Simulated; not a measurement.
Records of electronic-structure calculations.

### Hf(0001) + 1 layer Zr(0001) / 4.0 Å vacuum / Hf(0001): current against voltage

The cell holds 21 atoms: 20 Hf and 1 Zr. Cell: a = 3.197 Å, b = 3.197 Å, c = 66.100 Å, α = 90.0°, β = 90.0°, γ = 120.0°. It derives from Hf and Zr. Regions: left lead, 11 atoms (10 Hf and 1 Zr); right lead, 10 atoms (10 Hf). Vacuum lies along c.

* method: plane-wave DFT, PBE, PAW files; density and current solved under bias between two reservoirs (Landauer), atoms on ideal sites; PAW set soft_1 (and 1 further level or step)
* program: unnamed code
* settings of one run: cutoff 420 eV, 7×7×1 k-mesh, Fermi-Dirac occupations, smearing width 0.1 eV, lead face Hf(0001), overlayer Zr(0001), overlayer layers 1, gap 4 A, plane to plane, PAW set soft 1
* cost: 2 runs, 2.4 h in all on 4 threads of Arm Neoverse V1, shared host (the runs of this entry)
* notes: The program’s warnings: xc potential rough in thin density. Spin-orbit coupling is left out, which matters for Hf.
* conductance at 0 V: 1.2e14 S/m²
* current density at -1 V: -6.12e13 A/m²
* current density at -0.5 V: -2.96e13 A/m²
* current density at 0.5 V: 2.88e13 A/m²
* current density at 1 V: 5.68e13 A/m²
* voltage drop at 1 V: 0.814 V

The junction passes 5.7e13 A/m² at 1 V and has a conductance of 1.2e14 S/m² at 0 V. With 0.14 G0 per surface cell the junction lies between tunnelling and contact.

[Hosts, paths, dates, database ids (printed as entryN), source tags and the programs' standing remarks are cut or masked in the printed files.]
